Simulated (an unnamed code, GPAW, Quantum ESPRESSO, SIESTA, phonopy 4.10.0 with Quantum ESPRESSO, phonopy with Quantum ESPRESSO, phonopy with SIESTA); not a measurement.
# CsHgH3 (Pm-3m): zone-centre modes from displaced atoms

Aim: the zone-centre modes of CsHgH3 (Pm-3m) from the forces on displaced atoms, in more than one program.

Calculated with Quantum ESPRESSO 7.5; DFT LDA, plane waves, GBRV ultrasoft pseudopotentials (first level).

The structure was built from a prototype and need not be the compound's stable phase.

### Step 1. The starting structure

Symmetry: Pm-3m, No. 221, cubic system. Conventional cell: a = 4.645 Å, b = 4.645 Å, c = 4.645 Å, α = 90.00°, β = 90.00°, γ = 90.00°. Cs has 12 H at 3.28 Å nearest. Nearest to Hg lie 6 H at 2.32 Å. Nearest to H lie 2 Hg at 2.32 Å and 4 Cs at 3.28 Å and 8 H at 3.28 Å. Farther neighbours are not listed.

### Step 2. A first look

A cheap run with smearing and empty bands tells whether the crystal has a gap, which sets the smearing width and the k meshes later on.

This step: DFT LDA, scalar-relativistic, plane waves, PAW; PAW set soft_1 (unnamed code).

The input, input.yaml:

```yaml
crystal:
  lattice:
    - [4.6452, 0.0, 0.0]
    - [0.0, 4.6452, 0.0]
    - [0.0, 0.0, 4.6452]
  atoms:
    - { symbol: Cs, position: [0.0, 0.0, 0.0] }
    - { symbol: Hg, position: [0.5, 0.5, 0.5] }
    - { symbol: H, position: [0.5, 0.5, 0.0] }
    - { symbol: H, position: [0.5, 0.0, 0.5] }
    - { symbol: H, position: [0.0, 0.5, 0.5] }
kpoints:
  mp_grid: { grid: [4, 4, 4] }
hamiltonian:
  xc: lda
  pseudopotentials: { kind: paw, paw: { folder: soft_1 }, xc_functional: pbe }
scf:
  occupations: { method: gaussian, width: 0.1 }
output:
  forces: true
  stress: true
  eigenvalues: true
```

The run is started by

```bash
> dft run input.yaml --threads 4 --pin off --max-ram 9216MiB --backend cpu --events-out ev --progress --plain --runs-dir out
```

Numbers of over 12 decimals in the logs are rounded to 6 here.

Output:

```text
Engine: dft, aarch64-unknown-linux-gnu
Pseudopotentials: kind: paw
Pseudopotential: Cs, paw, valence charge 9, recommended cutoff 420 eV (normal), soft_1/Cs.paw
Pseudopotential: Hg, paw, valence charge 20, recommended cutoff 420 eV (normal), soft_1/Hg.paw
Pseudopotential: H, paw, valence charge 1, recommended cutoff 420 eV (normal), soft_1/H.paw
Functional definition: SPW92
  exchange = slater_x
  correlation = pw_c
Crystal: 5 atoms, lattice volume = 100.234 Å³
Basis set: ecut = 420 eV, 1935 PW (Γ)
Bands: 21, of which v1, the nominal top of the filled ones, is band 16 counted from 1 (15 counted from 0)
Symmetry: 48 space group operations
Space group: Pm-3m (ITA 221), of the structure as read, at distance tolerance 4.6e-5 Å
k-points: 10 of 64
Non-local potential: Cs, projectors of the file, l = 0: 3, l = 1: 2, l = 2: 2, l = 3: 2
Non-local potential: Hg, projectors of the file, l = 0: 3, l = 1: 2, l = 2: 2, l = 3: 1
[...]
--- Forces (eV/Å), atoms counted from 1 ---
  atom   1  Cs    -0.00000000     0.00000000     0.00000000
  atom   2  Hg     0.00000000    -0.00000000    -0.00000000
  atom   3  H      0.00000000     0.00000000    -0.00000000
  atom   4  H     -0.00000000    -0.00000000    -0.00000000
  atom   5  H      0.00000000    -0.00000000    -0.00000000
  max |Σ_I F_I| component: 5.94e-29 eV/Å
--- Stress (GPa, compression-positive) ---
       -7.832351       0.000000       0.000000
        0.000000      -7.832351       0.000000
        0.000000       0.000000      -7.832351
  P = ⅓ Tr σ = -7.8324 GPa (-78.324 kbar)
--- Band table (eV; the first three rows and the last of 10) ---
  k-point 0: bands = [... 12 lower, -1.1000, -1.1000, 5.0861, 5.0861, 8.8261, 8.8261, 8.8261, 9.4997, ... 1 higher]
  k-point 1: bands = [... 12 lower, -1.0866, -0.5043, 3.7251, 5.2420, 8.2062, 8.4519, 8.4519, 9.5555, ... 1 higher]
  k-point 2: bands = [... 12 lower, -1.0723, 0.4897, 2.0721, 5.4355, 8.1109, 8.1109, 8.7443, 8.7828, ... 1 higher]
  k-point 9: bands = [... 12 lower, -1.0562, 2.1695, 2.3033, 2.3033, 2.3033, 11.2190, 11.2190, 11.2190, ... 1 higher]
[key lines of the parts left out:]
SCF converged after 8 iterations
Free energy (F): -19075.073901 eV
Fermi energy:    5.213713 eV
```

Wall time 1.2 s (4 threads of Arm Neoverse V1, shared host); peak memory 0.35 GiB; 2.3 s of CPU time.

Numbers from this step:

| Quantity | Value |
| --- | --- |
| pressure | -7.832 GPa |
| volume per atom | 20.05 Å³ |
| gap on the k-mesh | 0 eV |

No gap opens on this mesh, so smearing is kept; the start stands at -7.8 GPa.

### Step 3. Relaxing the cell, Quantum ESPRESSO LDA

A level has its own equilibrium cell, which is sought here; levels that aren't relaxed below take the first one's cell. Plane waves with GBRV ultrasoft potentials: the basis doesn't move with the atoms and converges with the cutoff.

This step: DFT LDA, plane waves, GBRV ultrasoft pseudopotentials (Quantum ESPRESSO 7.5).

The input, relax.py:

```python
import os
import numpy as np
from ase.io import read, write
from ase.calculators.espresso import Espresso, EspressoProfile
from ase.constraints import FixSymmetry
from ase.optimize import BFGS
from ase.filters import FrechetCellFilter

def calculator(label):
    return Espresso(profile=EspressoProfile(command='mpirun -n 4 pw.x -nk 4', pseudo_dir=os.path.abspath('pseudo')), directory=label,
                    pseudopotentials={'Cs': 'Cs.upf', 'Hg': 'Hg.upf', 'H': 'H.upf'}, kpts=(8, 8, 8),
                    input_data=dict(ecutwfc=54.0, ecutrho=324.0, occupations='smearing', smearing='fd', degauss=0.00735, conv_thr=1e-10,
                                    mixing_beta=0.7, electron_maxstep=200, tprnfor=True, tstress=True, disk_io='none'))

atoms = read('POSCAR')
atoms.set_constraint(FixSymmetry(atoms, symprec=1e-3))
atoms.calc = calculator('relax')
opt = BFGS(FrechetCellFilter(atoms), trajectory='relax.traj')
if not opt.run(fmax=0.002, steps=80):
    raise RuntimeError('relaxation not converged')
print('cell', atoms.cell.cellpar().round(4), 'volume per atom', round(atoms.get_volume() / len(atoms), 4))
```

The input, POSCAR:

```
Cs Hg H 
 1.0000000000000000
     4.6452000000000000    0.0000000000000000    0.0000000000000000
     0.0000000000000000    4.6452000000000000    0.0000000000000000
     0.0000000000000000    0.0000000000000000    4.6452000000000000
 Cs  Hg  H  
   1   1   3
Direct
  0.0000000000000000  0.0000000000000000  0.0000000000000000
  0.5000000000000000  0.5000000000000000  0.5000000000000000
  0.5000000000000000  0.5000000000000000  0.0000000000000000
  0.5000000000000000  0.0000000000000000  0.5000000000000000
  0.0000000000000000  0.5000000000000000  0.5000000000000000
```

The run is started by

```bash
> python relax.py
```

Output:

```text
[clock times left out]
Step          Energy          fmax
BFGS:    0    -2366.441061        0.968876
BFGS:    1    -2366.480716        0.954602
BFGS:    2    -2366.976796        0.693291
BFGS:    3    -2367.281957        0.313140
BFGS:    4    -2367.333964        0.109874
BFGS:    5    -2367.341036        0.010984
BFGS:    6    -2367.341052        0.000333
cell [ 4.1699  4.1699  4.1699 90.     90.     90.    ] volume per atom 14.5015
```

Step by step:

```
step  energy less that of the first step (eV)  volume (Å³)
   1                                   0.0000       100.23
   2                                  -0.0397        99.40
   3                                  -0.5357        88.16
   4                                  -0.8409        78.19
   5                                  -0.8929        70.83
   6                                  -0.9000        72.68
   7                                  -0.9000        72.51
```

```
conventional cell, symmetrised  before  after   change
                         a (Å)   4.645  4.170  -10.2 %
                         b (Å)   4.645  4.170  -10.2 %
                         c (Å)   4.645  4.170  -10.2 %
              volume (Å³/atom)   20.05  14.50  -27.7 %
```

Final coordinates:

```
CELL_PARAMETERS angstrom
4.16992 0.00000 0.00000
0.00000 4.16992 0.00000
0.00000 0.00000 4.16992
ATOMIC_POSITIONS crystal
Cs 0.00000 0.00000 0.00000
Hg 0.50000 0.50000 0.50000
H 0.50000 0.50000 0.00000
H 0.50000 0.00000 0.50000
H 0.00000 0.50000 0.50000
```

Worked out from the results:

* volume per atom: 14.50 Å³

The cutoff is raised for this step, since the stress converges more slowly than the forces and a low one would shrink the cell.

### Step 4. Displaced cells, Quantum ESPRESSO LDA (own cell)

At the zone centre all cells move alike, so single atoms of the unit cell are moved, by 0.01 Å along the few directions that symmetry leaves unlike.

The input, forces.py:

```python
import os
import numpy as np
from ase.io import read, write
from ase.calculators.espresso import Espresso, EspressoProfile
from glob import glob

def calculator(label):
    return Espresso(profile=EspressoProfile(command='mpirun -n 4 pw.x -nk 4', pseudo_dir=os.path.abspath('pseudo')), directory=label,
                    pseudopotentials={'Cs': 'Cs.upf', 'Hg': 'Hg.upf', 'H': 'H.upf'}, kpts=(8, 8, 8),
                    input_data=dict(ecutwfc=40.0, ecutrho=240.0, occupations='smearing', smearing='fd', degauss=0.00735, conv_thr=1e-10,
                                    mixing_beta=0.7, electron_maxstep=200, tprnfor=True, tstress=False, disk_io='none'))

forces = []
for name in sorted(glob('POSCAR-*')):
    atoms = read(name, format='vasp')
    atoms.calc = calculator(name.replace('POSCAR', 'disp'))
    forces.append(atoms.get_forces())
    print(name, 'energy', round(atoms.get_potential_energy(), 6), 'eV  largest force', round(float(abs(forces[-1]).max()), 5), 'eV/A', flush=True)
np.save('forces.npy', np.array(forces))
```

The input, POSCAR:

```
Cs Hg H 
 1.0000000000000000
     4.1699231999999986    0.0000000000000000    0.0000000000000000
     0.0000000000000000    4.1699231999999986    0.0000000000000000
     0.0000000000000000    0.0000000000000000    4.1699231999999986
 Cs  Hg  H  
   1   1   3
Direct
  0.0000000000000000  0.0000000000000000  0.0000000000000000
  0.5000000000000000  0.5000000000000000  0.5000000000000000
  0.5000000000000000  0.5000000000000000  0.0000000000000000
  0.5000000000000000  0.0000000000000000  0.5000000000000000
  0.0000000000000000  0.5000000000000000  0.5000000000000000
```

The input, displace.py:

```python
import phonopy
from phonopy.interface.calculator import read_crystal_structure, write_supercells_with_displacements

cell, info = read_crystal_structure('POSCAR', interface_mode='vasp')
ph = phonopy.Phonopy(cell, supercell_matrix=[1, 1, 1], primitive_matrix='P')
ph.generate_displacements(distance=0.01)
write_supercells_with_displacements('vasp', ph.supercell, ph.supercells_with_displacements)
ph.save('phonopy_disp.yaml')
print(len(ph.supercells_with_displacements), 'displaced supercells of', len(ph.supercell), 'atoms')
```

The run is started by

```bash
> python displace.py
> python forces.py
```

Output:

```text
POSCAR-001 energy -2367.337173 eV  largest force 0.0373 eV/A
POSCAR-002 energy -2367.337292 eV  largest force 0.02632 eV/A
POSCAR-003 energy -2367.337294 eV  largest force 0.01558 eV/A
```

The largest force components lie between 0.016 and 0.037 eV/Å. The forces are taken at 40 Ry, well under the cutoff of the relaxation, so they carry a larger basis error.

### Step 5. Force constants by phonopy, Quantum ESPRESSO LDA (own cell)

Forces over shifts give the constants, symmetry fills in the rest, and the drift of the forces is removed so that the acoustic modes vanish at Γ.

The input, phonons.py:

```python
import numpy as np
import phonopy

ph = phonopy.load('phonopy_disp.yaml', produce_fc=False, is_nac=False)
f = np.load('forces.npy')
ph.forces = f - f.mean(axis=1, keepdims=True)
ph.produce_force_constants()
ph.symmetrize_force_constants()
ph.run_qpoints([[0, 0, 0]])
print('THz', np.round(ph.qpoints.frequencies[0], 3))
ph.set_irreps([0, 0, 0], degeneracy_tolerance=0.05)
ph.show_irreps()
```

The run is started by

```bash
> python phonons.py
```

Output:

```text
THz [-0.    -0.     0.     2.597  2.597  2.597 16.804 16.804 16.804 21.65
 21.65  21.65  27.132 27.132 27.132]

-------------------------------
  Irreducible representations
-------------------------------
q-point: [0. 0. 0.]
Point group: m-3m
Point group at q-point: m-3m

Original rotation matrices:

     1         2         3         4         5         6
 --------  --------  --------  --------  --------  --------
  1  0  0  -1  0  0   0 -1  0   0  1  0  -1  0  0   1  0  0
  0  1  0   0 -1  0   1  0  0  -1  0  0   0 -1  0   0  1  0
  0  0  1   0  0 -1   0  0  1   0  0 -1   0  0  1   0  0 -1

     7         8         9        10        11        12
 --------  --------  --------  --------  --------  --------
  0  1  0   0 -1  0   1  0  0  -1  0  0   0 -1  0   0  1  0
 -1  0  0   1  0  0   0 -1  0   0  1  0  -1  0  0   1  0  0
  0  0  1   0  0 -1   0  0 -1   0  0  1   0  0 -1   0  0  1

    13        14        15        16        17        18
 --------  --------  --------  --------  --------  --------
 -1  0  0   1  0  0   0  1  0   0 -1  0   0  0  1   0  0 -1
  0  1  0   0 -1  0   1  0  0  -1  0  0   1  0  0  -1  0  0
  0  0 -1   0  0  1   0  0 -1   0  0  1   0  1  0   0 -1  0

    19        20        21        22        23        24
 --------  --------  --------  --------  --------  --------
  0  0  1   0  0 -1   0  0  1   0  0 -1   0  0  1   0  0 -1
  0 -1  0   0  1  0  -1  0  0   1  0  0   0  1  0   0 -1  0
  1  0  0  -1  0  0   0 -1  0   0  1  0  -1  0  0   1  0  0

    25        26        27        28        29        30
 --------  --------  --------  --------  --------  --------
  0  0 -1   0  0  1   0  0 -1   0  0  1   0  0 -1   0  0  1
  1  0  0  -1  0  0   0 -1  0   0  1  0  -1  0  0   1  0  0
  0 -1  0   0  1  0  -1  0  0   1  0  0   0  1  0   0 -1  0

    31        32        33        34        35        36
 --------  --------  --------  --------  --------  --------
  0  0 -1   0  0  1   0  1  0   0 -1  0   1  0  0  -1  0  0
[...]
37        38        39        40        41        42
 --------  --------  --------  --------  --------  --------
[...]
43        44        45        46        47        48
 --------  --------  --------  --------  --------  --------
[...]
Transformation matrix:

 1.000  0.000  0.000
 0.000  1.000  0.000
 0.000  0.000  1.000

Rotation matrices after transformation matrix:

     E         i        C4        S4       C4^2       sgh
 --------  --------  --------  --------  --------  --------
[...]
C4        S4       C4^2       sgh       C2        sgd
 --------  --------  --------  --------  --------  --------
[...]
C4^2       sgh       C2        sgd       C3        S6
 --------  --------  --------  --------  --------  --------
[...]
C2        sgd       C3        S6        C4        S4
 --------  --------  --------  --------  --------  --------
[...]
C3        S6        C2        sgd       C3        S6
 --------  --------  --------  --------  --------  --------
[...]
C4        S4        C3        S6        C4        S4
 --------  --------  --------  --------  --------  --------
[...]
0  1  0   0 -1  0   0  0  1   0  0 -1   0  0  1   0  0 -1
  1  0  0  -1  0  0   1  0  0  -1  0  0   0 -1  0   0  1  0

    C3        S6        C2        sgd       C3        S6
 --------  --------  --------  --------  --------  --------
  0 -1  0   0  1  0  -1  0  0   1  0  0   0 -1  0   0  1  0
  0  0  1   0  0 -1   0  0  1   0  0 -1   0  0 -1   0  0  1
 -1  0  0   1  0  0   0  1  0   0 -1  0   1  0  0  -1  0  0

    C2        sgd       C3        S6        C4        S4
 --------  --------  --------  --------  --------  --------
 -1  0  0   1  0  0   0  1  0   0 -1  0   1  0  0  -1  0  0
  0  0 -1   0  0  1   0  0 -1   0  0  1   0  0 -1   0  0  1
  0 -1  0   0  1  0  -1  0  0   1  0  0   0  1  0   0 -1  0

Character table:

  1 (  -0.000): T1u
    ( 3,   0.0) ( 3, 180.0) ( 1,   0.0) ( 1, 180.0) ( 1, 180.0) ( 1,   0.0)
    ( 1,   0.0) ( 1, 180.0) ( 1, 180.0) ( 1,   0.0) ( 1, 180.0) ( 1,   0.0)
    ( 1, 180.0) ( 1,   0.0) ( 1, 180.0) ( 1,   0.0) ( 0,   0.0) ( 0,   0.0)
    ( 1, 180.0) ( 1,   0.0) ( 0,   0.0) ( 0,   0.0) ( 1,   0.0) ( 1, 180.0)
    ( 0,   0.0) ( 0,   0.0) ( 1, 180.0) ( 1,   0.0) ( 0,   0.0) ( 0,   0.0)
    ( 1,   0.0) ( 1, 180.0) ( 0,   0.0) ( 0,   0.0) ( 1,   0.0) ( 1, 180.0)
    ( 0,   0.0) ( 0,   0.0) ( 1, 180.0) ( 1,   0.0) ( 0,   0.0) ( 0,   0.0)
    ( 1, 180.0) ( 1,   0.0) ( 0,   0.0) ( 0,   0.0) ( 1,   0.0) ( 1, 180.0)

  4 (   2.597): T1u
    ( 3,   0.0) ( 3, 180.0) ( 1,   0.0) ( 1, 180.0) ( 1, 180.0) ( 1,   0.0)
    ( 1,   0.0) ( 1, 180.0) ( 1, 180.0) ( 1,   0.0) ( 1, 180.0) ( 1,   0.0)
    ( 1, 180.0) ( 1,   0.0) ( 1, 180.0) ( 1,   0.0) ( 0,   0.0) ( 0,   0.0)
    ( 1, 180.0) ( 1,   0.0) ( 0,   0.0) ( 0,   0.0) ( 1,   0.0) ( 1, 180.0)
    ( 0,   0.0) ( 0,   0.0) ( 1, 180.0) ( 1,   0.0) ( 0,   0.0) ( 0,   0.0)
    ( 1,   0.0) ( 1, 180.0) ( 0,   0.0) ( 0,   0.0) ( 1,   0.0) ( 1, 180.0)
    ( 0,   0.0) ( 0,   0.0) ( 1, 180.0) ( 1,   0.0) ( 0,   0.0) ( 0,   0.0)
    ( 1, 180.0) ( 1,   0.0) ( 0,   0.0) ( 0,   0.0) ( 1,   0.0) ( 1, 180.0)

  7 (  16.804): T1u
[...]
10 (  21.650): T2u
[...]
13 (  27.132): T1u
    ( 3,   0.0) ( 3, 180.0) ( 1,   0.0) ( 1, 180.0) ( 1, 180.0) ( 1,   0.0)
    ( 1,   0.0) ( 1, 180.0) ( 1, 180.0) ( 1,   0.0) ( 1, 180.0) ( 1,   0.0)
    ( 1, 180.0) ( 1,   0.0) ( 1, 180.0) ( 1,   0.0) ( 0,   0.0) ( 0,   0.0)
    ( 1, 180.0) ( 1,   0.0) ( 0,   0.0) ( 0,   0.0) ( 1,   0.0) ( 1, 180.0)
    ( 0,   0.0) ( 0,   0.0) ( 1, 180.0) ( 1,   0.0) ( 0,   0.0) ( 0,   0.0)
    ( 1,   0.0) ( 1, 180.0) ( 0,   0.0) ( 0,   0.0) ( 1,   0.0) ( 1, 180.0)
    ( 0,   0.0) ( 0,   0.0) ( 1, 180.0) ( 1,   0.0) ( 0,   0.0) ( 0,   0.0)
    ( 1, 180.0) ( 1,   0.0) ( 0,   0.0) ( 0,   0.0) ( 1,   0.0) ( 1, 180.0)
```

Numbers from this step:

| Property | Result |
| --- | --- |
| highest optical zone-centre mode (no LO-TO term) | 905.0 cm⁻¹ |
| lowest optical zone-centre mode | 86.62 cm⁻¹ |

No LO-TO term; unit eigenvectors of the mass-weighted matrix. The modes at Γ (shares of kinetic energy by element, %):

```
mode  frequency (cm⁻¹)  symmetry  Cs %  Hg %  H %
   1               0.0       T1u    39    60    1
   2               0.0       T1u    39    60    1
   3               0.0       T1u    39    60    1
   4              86.6       T1u    60    40    0
   5              86.6       T1u    60    40    0
   6              86.6       T1u    60    40    0
   7             560.5       T1u     1     0   99
   8             560.5       T1u     1     0   99
   9             560.5       T1u     1     0   99
  10             722.2       T2u     0     0  100
  11             722.2       T2u     0     0  100
  12             722.2       T2u     0     0  100
  13             905.0       T1u     0     0  100
  14             905.0       T1u     0     0  100
  15             905.0       T1u     0     0  100
```

Displacements in mode 5 (86.6 cm⁻¹), the largest set to 1:
```
Cs1  0.00 -0.06  1.00
Hg2  0.00  0.04 -0.67
H3   0.00 -0.03  0.39
H4   0.00 -0.02  0.45
H5   0.00 -0.03  0.45
```

Displacements in mode 14 (905.0 cm⁻¹), the largest set to 1:
```
Cs1  0.00  0.00  0.00
Hg2  0.00  0.00  0.00
H3   0.00  0.17  1.00
H4   0.00 -0.27 -0.63
H5   0.00  0.17 -0.63
```

The lowest optical mode at Γ lies at 87 cm⁻¹.

### Step 6. Displaced cells, SIESTA LDA DZP

Strictly confined atomic orbitals (DZP) keep the basis small; forces then carry an error of the basis and a ripple from the real-space grid.

This step: DFT LDA, numerical atomic orbitals (DZP), PseudoDojo norm-conserving pseudopotentials converted to PSML (SIESTA 5.4.2).

The input, forces.py:

```python
import os
import numpy as np
from ase.io import read, write
from ase.units import Rydberg
from ase.calculators.siesta import Siesta
from ase.calculators.siesta.parameters import Species
from glob import glob

def calculator(label):
    return Siesta(label='siesta', directory=label, command='mpirun -n 4 siesta < PREFIX.fdf > PREFIX.out', xc='PW92', basis_set='DZP',
                  energy_shift=0.01 * Rydberg, mesh_cutoff=800 * Rydberg, spin='non-polarized', pseudo_path=os.path.abspath('pseudo'), symlink_pseudos=True,
                  species=[Species(symbol=e, basis_set='DZP', pseudopotential=e + '.psml') for e in ['Cs', 'Hg', 'H']],
                  fdf_arguments={'kgrid.MonkhorstPack': ['8 0 0 0.0', '0 8 0 0.0', '0 0 8 0.0'], 'SCF.DM.Tolerance': 1e-6, 'MaxSCFIterations': 200, 'SCF.MustConverge': True,
                                 'ElectronicTemperature': '0.1 eV', 'SCF.Mixer.Weight': 0.2, 'SCF.Mixer.History': 8, 'Diag.ParallelOverK': True,
                                 'Grid.CellSampling': ['0.5 0.5 0.0', '0.5 0.0 0.5', '0.0 0.5 0.5']})

forces = []
for name in sorted(glob('POSCAR-*')):
    atoms = read(name, format='vasp')
    atoms.calc = calculator(name.replace('POSCAR', 'disp'))
    forces.append(atoms.get_forces())
    print(name, 'energy', round(atoms.get_potential_energy(), 6), 'eV  largest force', round(float(abs(forces[-1]).max()), 5), 'eV/A', flush=True)
np.save('forces.npy', np.array(forces))
```

POSCAR is that of step 4.

displace.py is that of step 4.

The run is started by

```bash
> python displace.py
> python forces.py
```

Output:

```text
POSCAR-001 energy -5218.097908 eV  largest force 0.04699 eV/A
POSCAR-002 energy -5218.098065 eV  largest force 0.01831 eV/A
POSCAR-003 energy -5218.098038 eV  largest force 0.01548 eV/A
```

Worked out from the results:

```yaml
net_force_left_over_by_displaced_cell: 1.10e-4, 9.00e-5, 3.00e-5 eV/Å
```

The largest force components lie between 0.015 and 0.047 eV/Å.

(Part 1 of 2 ends here.)

[Host names and launcher messages were left out of these logs when they were recorded.]

[Logs are printed without paths, hosts, clocks, repeated set-up lines and the standing remarks that a program may print on its own settings, such as how far it seeks lower states.]

[Hosts, paths, dates, database ids (printed as entryN), source tags and the programs' standing remarks are cut or masked in the printed files.]
